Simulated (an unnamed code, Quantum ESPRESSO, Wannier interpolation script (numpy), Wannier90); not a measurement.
## Turning the moments of free-standing square Rh monolayer, spacing 2.74 A

Aim: see how the Hall vector of free-standing square Rh monolayer, spacing 2.74 A follows the direction of the moments.

Program: the unnamed code. Level of theory: PBE, plane waves, spinors with spin–orbit coupling; Wannier interpolation. Results are calculated unless marked as measured.

Report form: the programs' logs are mostly left out.

### 1. Set-up

The cell holds 1 atom: 1 Rh. Cell: a = 2.740 Å, b = 2.740 Å, c = 14.000 Å, α = 90.0°, β = 90.0°, γ = 90.0°. model lattice. Vacuum lies along c.

 

### 2. The state with spin–orbit coupling, the unnamed code

Anomalous and spin Hall currents need spin–orbit coupling here, so the states are spinors from the start. The run fixes the density and the energy scale for the windows of the Wannier step. With the coupling on, the direction of the moments lowers the symmetry and decides which components may be finite. A path through the zone is solved too, as a test for the model.

Starting order: parallel moments, majority spin along (0.00, 0.00, 1.00).

Input file input.yaml:

```yaml
crystal:
  lattice:
    - [2.74, 0.0, 0.0]
    - [0.0, 2.74, 0.0]
    - [0.0, 0.0, 14.0]
  atoms:
    - { symbol: Rh, position: [0.0, 0.0, 0.5], spin: 1.0, spin_axis: [0.0, 0.0, 1.0] }
kpoints:
  mp_grid: { grid: [8, 8, 1] }
  band_path:
    path: [[0.0, 0.0, 0.0], [0.0, 0.5, 0.0], [0.5, 0.5, 0.0], [0.0, 0.0, 0.0]]
    npoints: 15
scf:
  occupations: { method: fermi_dirac, width: 0.05 }
  n_extra_bands: 11
  max_iter: 120
hamiltonian:
  xc: pbe
  pseudopotentials: { kind: nc_fr }
magnetization:
  noncollinear: true
  spin_orbit: true
basis:
  ecutwfc: 960.0
output:
  write_bands: true
  eigenvalues: true
checkpoint:
  write: ck
```

Command:

```
$ dft run input.yaml --threads 2 --pin off --max-ram 6144MiB --backend cpu --events-out ev --progress --plain --runs-dir out
```

It took 46 s on 2 threads of Arm Neoverse V1, shared host; peak memory 0.79 GiB; 91 s of CPU time.

This step gave:

* Fermi energy: -1.625 eV
* magnetization: 1.404 μB

The run ends ferromagnetic, in the typed pattern.

The cutoff lies under the one recommended for these potentials, to save time; total energies need not be converged at it.

### 3. The Wannier set

Hall sums need up to millions of k-points, far too many to solve directly. Wannier functions carry the Hamiltonian from a coarse mesh to any point. States in the frozen window are kept exactly on the mesh, and the wide outer window gives the s and p orbitals states to project on.

Trial orbitals: Rh 5s, Rh 5p and Rh 4d (18 spinor functions). The windows are counted from the Fermi energy of the run before: outer to 38.0 eV above it, frozen to 3.0 eV.

input.yaml, the sections that differ from step 2:

```yaml
kpoints:
  mp_grid: { grid: [8, 8, 1] }
checkpoint:
  read: ck
  post_process_only: true
output:
  wannier:
    kmesh: [5, 5, 1]
    projections:
      - { species: Rh, l: s, shell: 5 }
      - { species: Rh, l: p, shell: 5 }
      - { species: Rh, l: d, shell: 4 }
    seedname: w
    disentanglement:
      window: [-5.96, 36.37]
      frozen_window: [-5.96, 1.37]
      conv_tol: 1.0e-07
      mix: 0.5
    minimise: true
    conv_tol: 1.0e-05
    max_iter: 1500
    write_tb: true
    ahc: { kmesh: [20, 20, 1], sigma_tolerance_s_per_cm: 25.0 }
# crystal, scf, hamiltonian, magnetization, basis: as in step 2
```

Elapsed: 5.3 min, on 2 threads; peak memory 1.8 GiB.

Read from the output:

```
gauge-invariant spread                         : 15.97 Å²
total spread                                   : 19.95 Å²
line searches of the spread                    : 66
subspace iterations                            : 105
mean miss of frozen states between mesh points : 0.01600 eV
```

The run warns that some states missed the solver's threshold; the test on the path below shows whether that reached the model.

### 4. Interpolation on dense meshes

The Berry curvature peaks sharply where spin–orbit coupling splits states near the Fermi energy, so the sum is repeated on finer meshes, and a temperature smooths the occupation step.

A script picks the subspace from the projections, lowers the spread by a short descent, and takes spin and orbital operators from the orthonormalised projections. Pairs of states closer than 0.02 eV are damped in the spin and orbital sums (the key broadening serves the optics alone). Meshes are rounded to multiples of the Wannier mesh, and the results are averaged over the point group, which imposes its zeros and equalities. The tops of the windows are set anew from the energies on the Wannier mesh. The key l_leaves_out drops the listed p shells from the orbital operator. The cell holds 14.0 Å along the normal, vacuum included. Logs give S/cm of that cell; tables and results give the sheet's conductance, and components with a current or field along the normal have no meaning. The axis is that of the majority spin, which the programs print as a positive magnetization.

Input file berry.in:

```
seed = w
model = projections
fermi_energy = -1.62532
temperature = 100
threads = 2
electrons = 9
moments = 0.000 0.000 1.194
meshes = 60 60 1  125 125 1  190 190 1
reduce_mesh = true
outer_window = -5.96 36.25
frozen_window = -5.96 1.37
subspace_iterations = 15
spread_steps = 150
start = atomic
l_leaves_out = 2  # p shells of the metals
broadening = 0.2
plane = -0.5 -0.5 -0.0  1 0 0  0 1 0
plane_points = 61
node_window = 0.2
node_mesh = 14
tight_binding_limit = true
bands_file = bands.tsv
path = 0 0 0  0 0.5 0  0.5 0.5 0  0 0 0
check_window = 1.5
```

Command:

```
$ python berry.py berry.in
```

Elapsed: 8.7 s, on 2 threads; peak memory 0.24 GiB.

Counting electrons on the dense mesh moves the Fermi energy by -51 meV from the typed one; the mesh and smearing of the self-consistent run and the miss of the model all enter. All sums of the script use the moved value.

The model follows the run's bands within 1.5 eV of the Fermi energy to 9.8 meV r.m.s. and 66 meV at worst, inside the 50 and 400 meV that were set as limits.

On the meshes from coarse to fine the Hall conductance at 100 K reads 0.787, 0.720 and 0.703 e²/h. The last step changes it by about 2 %.

On the meshes from coarse to fine the spin Hall component z:xy at 100 K reads 0.312, 0.287 and 0.280 (hbar/e) e²/h. The last step changes it by about 2 %.

T = 100 K, mesh [190, 190, 1]. Anomalous Hall conductivity, xy against shift of the Fermi energy, zero at the neutral filling:

| shift of the Fermi energy (eV) | anomalous Hall conductivity, xy (e²/h) |
| --- | --- |
| -1.50 | -2.33 |
| -1.40 | -1.91 |
| -1.30 | -1.68 |
| -1.20 | -1.72 |
| -1.10 | -0.001 |
| -1.00 | -0.775 |
| -0.90 | -1.18 |
| -0.80 | -2.10 |
| -0.65 | -1.70 |
| -0.55 | -2.60 |
| -0.45 | -0.058 |
| -0.35 | 0.267 |
| -0.25 | 0.743 |
| -0.15 | 1.31 |
| -0.05 | 1.2 |
| 0.00 | 0.703 |
| 0.05 | 0.046 |
| 0.15 | 1.50 |
| 0.25 | 0.686 |
| 0.35 | 0.697 |
| 0.45 | 0.862 |
| 0.55 | 0.72 |
| 0.65 | 0.273 |
| 0.80 | 0.123 |
| 0.90 | 0.059 |
| 1.00 | 0.047 |
| 1.10 | 0.04 |
| 1.20 | 0.035 |
| 1.30 | 0.032 |
| 1.40 | 0.029 |
| 1.50 | 0.027 |

T = 100 K, mesh [190, 190, 1]. Table of spin Hall conductivity, z:xy by shift of the Fermi energy, zero at the neutral filling:

| shift of the Fermi energy (eV) | spin Hall conductivity, z:xy ((hbar/e) e²/h) |
| --- | --- |
| -1.50 | -0.572 |
| -1.40 | -1.10 |
| -1.35 | -1.29 |
| -1.25 | -0.434 |
| -1.20 | 0.046 |
| -1.10 | 0.138 |
| -1.00 | 0.6 |
| -0.95 | 0.896 |
| -0.85 | 1.18 |
| -0.75 | 0.4 |
| -0.70 | -0.029 |
| -0.60 | -0.456 |
| -0.55 | -0.513 |
| -0.45 | -0.215 |
| -0.35 | 0.095 |
| -0.30 | 0.177 |
| -0.20 | 0.334 |
| -0.10 | 0.566 |
| -0.05 | 0.484 |
| 0.00 | 0.28 |
| 0.05 | -0.01 |
| 0.10 | 0.133 |
| 0.20 | 0.439 |
| 0.30 | 0.294 |
| 0.35 | 0.313 |
| 0.45 | 0.37 |
| 0.55 | 0.262 |
| 0.60 | 0.089 |
| 0.70 | -0.197 |
| 0.75 | -0.106 |
| 0.85 | 0.06 |
| 0.95 | 0.071 |
| 1.00 | 0.072 |
| 1.10 | 0.071 |
| 1.20 | 0.069 |
| 1.25 | 0.068 |
| 1.35 | 0.066 |
| 1.40 | 0.064 |
| 1.50 | 0.062 |

### 5. Self-consistent run, the unnamed code

The moments are set along another axis, and the chain is run anew.

Starting order: parallel moments, majority spin along (1.00, 0.00, 0.00).

input.yaml, the sections that differ from step 3:

```yaml
crystal:
  lattice:
    - [2.74, 0.0, 0.0]
    - [0.0, 2.74, 0.0]
    - [0.0, 0.0, 14.0]
  atoms:
    - { symbol: Rh, position: [0.0, 0.0, 0.5], spin: 1.0, spin_axis: [1.0, 0.0, 0.0] }
kpoints:
  mp_grid: { grid: [8, 8, 1] }
  band_path:
    path: [[0.0, 0.0, 0.0], [0.0, 0.5, 0.0], [0.5, 0.5, 0.0], [0.0, 0.0, 0.0]]
    npoints: 15
output:
  write_bands: true
  eigenvalues: true
checkpoint:
  write: ck
# scf, hamiltonian, magnetization, basis: as in step 3
```

Command:

```
$ dft run input.yaml --threads 2 --pin off --max-ram 6144MiB --backend cpu --events-out ev --progress --plain --runs-dir out
```

Elapsed: 64 s, on 2 threads; peak memory 0.87 GiB.

This step gave:

- Fermi energy: -1.636 eV
- magnetization: 1.405 μB

The run ends ferromagnetic, in the typed pattern.

### 6. The Wannier set

The Wannier step is made anew for this run.

Trial orbitals: Rh 5s, Rh 5p and Rh 4d (18 spinor functions). The windows are counted from the Fermi energy of the run before: outer to 38.0 eV above it, frozen to 3.0 eV.

input.yaml, the sections that differ from step 5:

```yaml
kpoints:
  mp_grid: { grid: [8, 8, 1] }
checkpoint:
  read: ck
  post_process_only: true
output:
  wannier:
    kmesh: [5, 5, 1]
    projections:
      - { species: Rh, l: s, shell: 5 }
      - { species: Rh, l: p, shell: 5 }
      - { species: Rh, l: d, shell: 4 }
    seedname: w
    disentanglement: { window: [-5.96, 36.36], frozen_window: [-5.96, 1.36] }
# crystal, scf, hamiltonian, magnetization, basis: as in step 5
```

Wall time 6.4 min (2 threads); peak memory 1.9 GiB.

The run warns that some states missed the solver's threshold; the test on the path below shows whether that reached the model.

The run wrote the overlaps, projections and energies for the next step.

### 7. Interpolation on dense meshes

The script again builds its own model from the overlaps and sums it.

Input file berry.in:

```
seed = w
model = projections
fermi_energy = -1.63565
temperature = 100
threads = 2
electrons = 9
moments = 1.194 -0.000 -0.000
meshes = 60 60 1  125 125 1  190 190 1
reduce_mesh = true
outer_window = -5.96 36.25
frozen_window = -5.96 1.36
subspace_iterations = 15
spread_steps = 150
start = atomic
broadening = 0.1
plane = -0.5 -0.5 -0.0  1 0 0  0 1 0
plane_points = 61
node_window = 0.2
node_mesh = 14
tight_binding_limit = true
bands_file = bands.tsv
path = 0 0 0  0 0.5 0  0.5 0.5 0  0 0 0
check_window = 1.5
```

Command:

```
$ python berry.py berry.in
```

Run time: 11 s. Hardware: 2 threads; peak memory 0.24 GiB; 17 s of CPU time.

Counting electrons on the dense mesh moves the Fermi energy by -50 meV from the typed one; the mesh and smearing of the self-consistent run and the miss of the model all enter. All sums of the script use the moved value.

The model follows the run's bands within 1.5 eV of the Fermi energy to 10 meV r.m.s. and 73 meV at worst, inside the 50 and 400 meV that were set as limits.

The magnetic point group allows no Hall current in the plane, so the Hall and Nernst sums vanish at every filling.

### 8. The runs together

| run | Hall conductance, xy (e²/h) | miss along the path near the Fermi energy, r.m.s. (eV) | core-minutes |
| --- | --- | --- | --- |
| spin along (0.00, 0.00, 1.00) | 0.703 | 0.00982 | 12 |
| spin along (1.00, 0.00, 0.00) | 0 | 0.0104 | 15 |

### 9. Summary of results

| Quantity | Value |
| --- | --- |
| Hall conductance, xy, spin along (0.00, 0.00, 1.00) | 0.703 e²/h |
| Hall conductance, xy, spin along (1.00, 0.00, 0.00) | 0 e²/h |

The sheet's Hall conductance is 0.703 e²/h with the spin along the normal and 0 e²/h with it in the plane, where the symmetry of this direction forbids it at every filling. The key l_leaves_out is set in some of the runs alone, so the orbital Hall values in their logs rest on different operators. Some of the Wannier steps also ran the program's own minimisation, which adds to their cost and isn't used in the sums. The free energy is lowest for spin along (0.00, 0.00, 1.00), by 0.86 meV a cell; on these meshes that difference is a rough guide at best. Only the intrinsic part is computed; wherever there are carriers, scattering adds side-jump and skew parts of either sign. The typed magnetic state was kept; it was not shown to be the lowest, and a real sample may order otherwise. The atoms were not relaxed.

[Logs and program files are shortened in this print: banners, set-up blocks, solver, clock and traceback lines can be left out without a mark of their own.]

[Logs are printed without paths, hosts, clocks, repeated set-up lines and the standing remarks that a program may print on its own settings, such as how far it seeks lower states.]

[Hosts, paths, dates, database ids (printed as entryN), source tags and the programs' standing remarks are cut or masked in the printed files.]

[Where a cell is said to come from a database of computed structures, the database is the Materials Project.]

[Lattice constants of own cells that a recipe calls measured were typed without a cited source.]

[This study's Quantum ESPRESSO runs used version 7.5.]
